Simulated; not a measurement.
# CaMgZnAs2 (built on the sites of a database entry of CaZn2As2): phonon inputs changed, part 3 of 3

Aim: a phonon run on CaMgZnAs2 (built on the sites of a database entry of CaZn2As2) at the usual settings, then tests of other inputs against it.

DFT PBE, scalar-relativistic, plane waves, norm-conserving pseudopotentials.

So far. Step 2 (Modes at Γ): Before it was imposed, the acoustic sum rule was missed by 0.019 eV/Å² and the charge sum rule by 0.018 e. Small misses are needed for a sound result but don't prove that mesh and cutoff are converged. The lowest optical mode is real, 91.2 cm⁻¹. Step 3 (Phonons on a q mesh): Symmetry leaves 2 wavevectors to solve. The lowest mode among them, the acoustic zeros apart, lies at q = (0, -0.5, 0) and is real, 71.7 cm⁻¹.

The structure was built from a prototype and need not be the compound's stable phase.

**5. Test: Methfessel-Paxton smearing 0.05 eV**

The change under test: Methfessel-Paxton smearing 0.05 eV. Smearing changes how the states near the Fermi level or the gap screen a displacement. Against the base run the input also has no typed dielectric and Born tensors.

Contents of input.yaml:

```yaml
crystal:
  lattice:
    - [4.2759081808, -2.906e-06, 0.0]
    - [-2.1379515737, 3.7030465618, 0.0]
    - [0.0, 0.0, 7.0871332343]
  atoms:
    - { symbol: Ca, position: [0.0, 0.0, 0.0011384031] }
    - { symbol: Mg, position: [0.3333333333, 0.6666666667, 0.6275846746] }
    - { symbol: Zn, position: [0.6666666667, 0.3333333333, 0.3702026875] }
    - { symbol: As, position: [0.3333333333, 0.6666666667, 0.2523437709] }
    - { symbol: As, position: [0.6666666667, 0.3333333333, 0.7487304639] }
kpoints:
  mp_grid: { grid: [6, 6, 4] }
hamiltonian:
  xc: pbe
  pseudopotentials: { kind: nc }
scf:
  occupations: { method: methfessel_paxton, width: 0.05 }
output:
  eigenvalues: true
phonons:
  method: dfpt
  qmesh: [2, 2, 1]
  temperatures: { t_max: 1000, t_step: 50 }
  qpath:
    path:
      - [[0.0, 0.0, 0.0], [0.5, 0.0, 0.0], [0.33333333, 0.33333333, 0.0], [0.0, 0.0, 0.0], [0.0, 0.0, 0.5], [0.5, 0.0, 0.5], [0.33333333, 0.33333333, 0.5], [0.0, 0.0, 0.5]]
      - [[0.5, 0.0, 0.5], [0.5, 0.0, 0.0]]
      - [[0.33333333, 0.33333333, 0.5], [0.33333333, 0.33333333, 0.0]]
    npoints: 10
```

Started as:

```console
> dft run input.yaml --threads 8 --pin off --max-ram 14336MiB --backend cpu --events-out ev --progress --plain --runs-dir out
```

Numbers of over 12 decimals in the logs are rounded to 6 here.

Output:

```text
[...]
Crystal: 5 atoms, lattice volume = 112.217 Å³
Basis set: ecut = 1142.878222 eV, 9849 PW (Γ), exchange–correlation on 96×96×160 points (8 copies of the dense FFT grid, shifted against one another)
Bands: 42, of which v1, the nominal top of the filled ones, is band 35 counted from 1 (34 counted from 0)
Symmetry: 6 space group operations
k-points: 24 of 144 (time reversal used)
[...]
SCF iter   1: F=—  HF=-14135.411568 eV  |F-HF|=—  |Δ(HF+E_count)|=         —  Δρ=5.56e-2  dr2=6.83e0  ethr=3.10e-3  ⟨swp⟩=13.7  Hψ=5629  notcnv=0  defer=1
[...]
SCF iter  13: F=-14133.696508 eV  HF=-14133.696508 eV  |F-HF|=3.64e-12  |Δ(HF+E_count)|=  4.91e-11  S|Δr|=    0.00e0  Δρ=6.61e-8  dr2=6.12e-12  ethr=1.00e-12  ⟨swp⟩=17.5  Hψ=6003  notcnv=0
SCF 1 converged in 13 iterations: F = -14133.696508 eV  dr2 = 6.12e-12
[...]
iter 1 solved again at ethr=1.77e-5 eV; its pass at ethr=3.10e-3 eV (dr2=1.24e-2 eV) is discarded
SCF iter   1: F=—  HF=-14133.696160 eV  |F-HF|=—  |Δ(HF+E_count)|=         —  Δρ=1.01e-5  dr2=1.37e-7  ethr=1.77e-5  ⟨swp⟩=3.0  Hψ=7765  notcnv=0
eigensolver tolerance schedule: the retry pair's looser diagonalisation over-reported the residual by 90822.16 of it (diagonalisation noise at an unbounded share of the residual, at the tolerance the schedule requests for it); recorded, not acted on — ethr = c·dr2/N_el stays at c = 1.0e-1
[...]
SCF iter   2: F=—  HF=-14133.696508 eV  |F-HF|=—  |Δ(HF+E_count)|=   3.47e-4  S|Δr|=    0.00e0  Δρ=5.94e-6  dr2=5.06e-8  ethr=1.95e-10  ⟨swp⟩=4.8  Hψ=3193  notcnv=0
[...]
SCF iter  10: F=-14133.696508 eV  HF=-14133.696508 eV  |F-HF|=1.27e-11  |Δ(HF+E_count)|=  3.09e-11  S|Δr|=    0.00e0  Δρ=3.54e-8  dr2=8.80e-14  ethr=1.00e-12  ⟨swp⟩=3.3  Hψ=3238  notcnv=0
SCF 2 converged in 10 iterations: F = -14133.696508 eV  dr2 = 8.80e-14
k-points: 47 of 144 (irreducible under 2 space group operations, time reversal used)
[...]
SCF iter   9: F=-14133.696508 eV  HF=-14133.696508 eV  |F-HF|=4.73e-11  |Δ(HF+E_count)|=  6.18e-11  Δρ=1.55e-7  dr2=5.55e-11  ethr=1.00e-12  ⟨swp⟩=15.2  Hψ=10161  notcnv=0
SCF 3 converged in 9 iterations: F = -14133.696508 eV  dr2 = 5.55e-11
[...]
Bands: 36, of which v1, the nominal top of the filled ones, is band 35 counted from 1 (34 counted from 0)
k-points: 420
[...]
Eigensolver: Dense (420 Hₖ)
SCF iter   1: F=—  HF=-14133.541147 eV  |F-HF|=—  |Δ(HF+E_count)|=         —  Δρ=5.58e-4  dr2=1.33e-4  ethr=1.00e-1
[...]
SCF iter   5: F=-14133.541166 eV  HF=-14133.541166 eV  |F-HF|=2.48e-8  |Δ(HF+E_count)|=   1.95e-7  Δρ=4.65e-6  dr2=3.77e-8  ethr=6.90e-10
SCF 1 converged in 5 iterations: F = -14133.541166 eV  dr2 = 3.77e-8
[...]
WARN: eigensolver did not converge (k=21): 1 band(s) unlocked after 2 eigensolves, warm-restarted (20 sweeps on the last) at ethr=2.89e-12 eV (storage-precision floor; scheduled 1.00e-12 eV) (lowest unlocked band 41, counted from 0; max residual 3.06e-3 eV among the unlocked bands, 3.06e-3 eV over every band; other slots of this pass that fall short are told together in one closing line; warning suppressed until the next SCF loop or pass starts)
[...]
SCF converged after 13 iterations
Stability not checked: this state was not tested for a lower state beside it, because cold or Methfessel-Paxton smearing, or corrected tetrahedra, fill the levels in a way that the test cannot read (fill_not_monotonic; see scf.lower_state_search)
Free energy (F): -14133.696508 eV
[...]
Internal energy: -14133.696508 eV  (E = F + TS)
E sigma→0 (E₀):  -14133.696508 eV
Fermi energy:    8.997436 eV
Step filling:    the computed levels leave a gap of 0.6460 eV = 12.9 smearing widths at the electron count; against every level under it full and every level over it empty, smearing changes F+E_penalty+E_count by +2.03e-19 meV and its σ→0 estimate by -4.07e-18 meV
[...]
--- Band table (eV; the first three rows and the last of 24) ---
  k-point 0: bands = [... 31 lower, 7.5020, 8.6414, 8.6731, 8.6731, 9.3191, 10.6284, 11.2778, 11.6304, ... 3 higher]
  k-point 1: bands = [... 31 lower, 7.6262, 7.6262, 8.4405, 8.4405, 9.7280, 11.0750, 11.6018, 11.6018, ... 3 higher]
  k-point 2: bands = [... 31 lower, 7.8963, 7.8963, 8.0748, 8.0748, 9.8318, 11.1682, 11.5308, 11.5308, ... 3 higher]
  k-point 23: bands = [... 31 lower, 5.4203, 6.0161, 7.2052, 7.2484, 10.5968, 11.2685, 12.4452, 12.7224, ... 3 higher]
[...]
ASR residual: 1.854e-2 → 0.000e0 eV/Å²; symmetrization residual: 5.850e-5 eV/Å²
  ASR residual per site (eV/Å²): 1.36e-5 1.85e-2 3.53e-5 2.65e-5 1.83e-4
[...]
Unit cell's response to a homogeneous field: 3 representative field directions (Σ response iterations 12)
  ε∞ (high-frequency dielectric tensor):
       11.411293    -0.000000     0.000000
       -0.000000    11.411293    -0.000000
        0.000000    -0.000000    11.027736
  ε⁰ (static dielectric tensor): not given — the deck does not say what the cell's rigid motions are, and on a molecule in a box or a wire the rigid rotations would enter the sum over the modes at Γ. For a crystal or a slab, whose only rigid motions are the translations, set phonons.rigid_motions: translations.
  Born effective charges Z* (e; rows j = field, columns β = displacement):
    site 0:
         2.37344    0.00000    0.00000
         0.00000    2.37344   -0.00000
        -0.00000    0.00000    3.15078
    site 1:
         1.78918    0.00000    0.00000
         0.00000    1.78918   -0.00000
         0.00000   -0.00000    1.49324
    site 2:
         2.07919    0.00000    0.00000
        -0.00000    2.07919   -0.00000
         0.00000   -0.00000    1.73977
    site 3:
        -3.38942   -0.00000   -0.00000
         0.00000   -3.38942    0.00000
        -0.00000    0.00000   -2.98168
    site 4:
        -2.85239    0.00000   -0.00000
        -0.00000   -2.85239    0.00000
        -0.00000   -0.00000   -3.40211
  Z* charge neutrality: 1.840e-2 e pre-enforcement
  solved inside a basis spanned on the 6×6×4 k-mesh, on 14×14×8 k-points transformed towards the longest dipole, which do not settle them: ε∞ is read to err by 1.5e-1, Z* by 1.4e-1 e; Z* is corrected for what the basis lacks
  optical modes at Γ without the LO–TO term, one row a degenerate level:
      ω (cm⁻¹)  modes    IR ((D/Å)²/amu)
         91.24      2             0.0243
        134.75      1             4.8214
        139.90      2             0.5988
        162.85      1             1.5435
        166.85      2            17.2528
        186.96      1             7.3713
        275.00      2             9.8237
        282.74      1             1.4649
  optical modes at Γ + LO–TO along q̂ = [1.0000, 0.0000, 0.0000]:
      ω (cm⁻¹)  modes    IR ((D/Å)²/amu)
         91.24      1             0.0122
         91.29      1             0.0034
        134.75      1             4.8214
        139.90      1             0.2994
        140.50      1             0.0347
        162.85      1             1.5435
        166.85      1             8.6264
        186.96      1             7.3713
        199.46      1             5.5427
        275.00      1             4.9119
        282.74      1             1.4649
        294.23      1             8.2690
  optical modes at Γ + LO–TO along q̂ = [0.0000, 1.0000, 0.0000]:
      ω (cm⁻¹)  modes    IR ((D/Å)²/amu)
         91.24      1             0.0122
         91.29      1             0.0034
[...]
199.46      1             5.5427
        275.00      1             4.9119
        282.74      1             1.4649
        294.23      1             8.2690
  optical modes at Γ + LO–TO along q̂ = [0.0000, 0.0000, 1.0000]:
      ω (cm⁻¹)  modes    IR ((D/Å)²/amu)
         91.24      2             0.0243
        139.90      2             0.5988
        146.52      1             0.6213
        166.85      2            17.2528
        166.92      1             0.3187
        228.22      1            10.0316
        275.00      2             9.8237
        290.45      1             4.2294
--- Phonons (arbitrary-q DFPT): 2 irreducible q on the 2×2×1 mesh ---
[...]
interpolated dispersion: 94 rows × 15 modes
[...]
```

The job ended after 17 min (8 threads of Arm Neoverse N1, shared host; peak memory 7.3 GiB).

Numbers from this step:

* sum-rule residual before enforcement: 0.01854 eV/Å²

Frequencies (cm⁻¹) solved at each irreducible wavevector; negative means imaginary. Frequencies by wavevector, by row:

| q in reciprocal lattice units | star | mode 1 | mode 2 | mode 3 | mode 4 | mode 13 | mode 14 | mode 15 |
| --- | --- | --- | --- | --- | --- | --- | --- | --- |
| 0 0 0 | 1 | 0 | 0 | 0 | 91.2 | 275 | 275 | 282.7 |
| 0 -0.5 0 | 3 | 71.7 | 89.6 | 98.9 | 107.4 | 268.4 | 271 | 290.2 |

Without the LO-TO term. Patterns of degenerate modes are one choice out of their space. Modes at Γ, with each element's share of the kinetic energy:

| mode | frequency (cm⁻¹) | symmetry | Ca % | Mg % | Zn % | As % |
| --- | --- | --- | --- | --- | --- | --- |
| 1 | 0.0 | acoustic | 14 | 9 | 23 | 54 |
| 2 | 0.0 | acoustic | 14 | 9 | 23 | 54 |
| 3 | 0.0 | acoustic | 14 | 9 | 23 | 54 |
| 4 | 91.2 | E | 2 | 10 | 23 | 65 |
| 5 | 91.2 | E | 2 | 10 | 23 | 65 |
| 6 | 134.8 | A1 | 2 | 4 | 67 | 28 |
| 7 | 139.9 | E | 63 | 3 | 21 | 12 |
| 8 | 139.9 | E | 63 | 3 | 21 | 12 |
| 9 | 162.8 | A1 | 5 | 4 | 1 | 89 |
| 10 | 166.8 | E | 20 | 0 | 32 | 48 |
| 11 | 166.8 | E | 20 | 0 | 32 | 48 |
| 12 | 187.0 | A1 | 67 | 4 | 8 | 21 |
| 13 | 275.0 | E | 0 | 78 | 0 | 22 |
| 14 | 275.0 | E | 0 | 78 | 0 | 22 |
| 15 | 282.7 | A1 | 11 | 79 | 1 | 8 |

With Methfessel-Paxton smearing 0.05 eV the modes on the same q mesh, paired by rank, move by less than 0.1 cm⁻¹. The gap is many times the width, so the smearing changes the occupations by next to nothing.

**6. Results**

```json
{"highest optical mode at the zone centre (no LO-TO term), base": "283 cm⁻¹", "lowest optical zone-centre mode, base": "91.2 cm⁻¹", "highest optical mode at the zone centre (no LO-TO term), Methfessel-Paxton smearing 0.05 eV": "283 cm⁻¹", "lowest optical zone-centre mode, Methfessel-Paxton smearing 0.05 eV": "91.2 cm⁻¹"}
```

**Reading.** With three SCF iterations the run did not converge: too few SCF iterations. With Methfessel-Paxton smearing 0.05 eV the modes on the same q mesh, paired by rank, move by less than 0.1 cm⁻¹. The gap is many times the width, so the smearing changes the occupations by next to nothing. With the field response the log warns that the k mesh is coarse for the force constants too, so the frequencies may not be converged. The q mesh is too sparse to interpolate, so only the solved wavevectors are given. The program warns that the interpolation holds no quadrupole term, so branches close to Γ can be off in this crystal. In at least one run the field response is not settled by the k meshes in reach, so its dielectric tensor, Born charges and longitudinal modes are rough. The starting cell was built on a prototype and not taken from a measurement, so the phase need not exist. These are harmonic frequencies at zero temperature: anharmonic shifts, linewidths and thermal expansion are left out.

[Logs are printed without paths, hosts, clocks, repeated set-up lines and the standing remarks that a program may print on its own settings, such as how far it seeks lower states.]

[Hosts, paths, dates, database ids (printed as entryN), source tags and the programs' standing remarks are cut or masked in the printed files.]
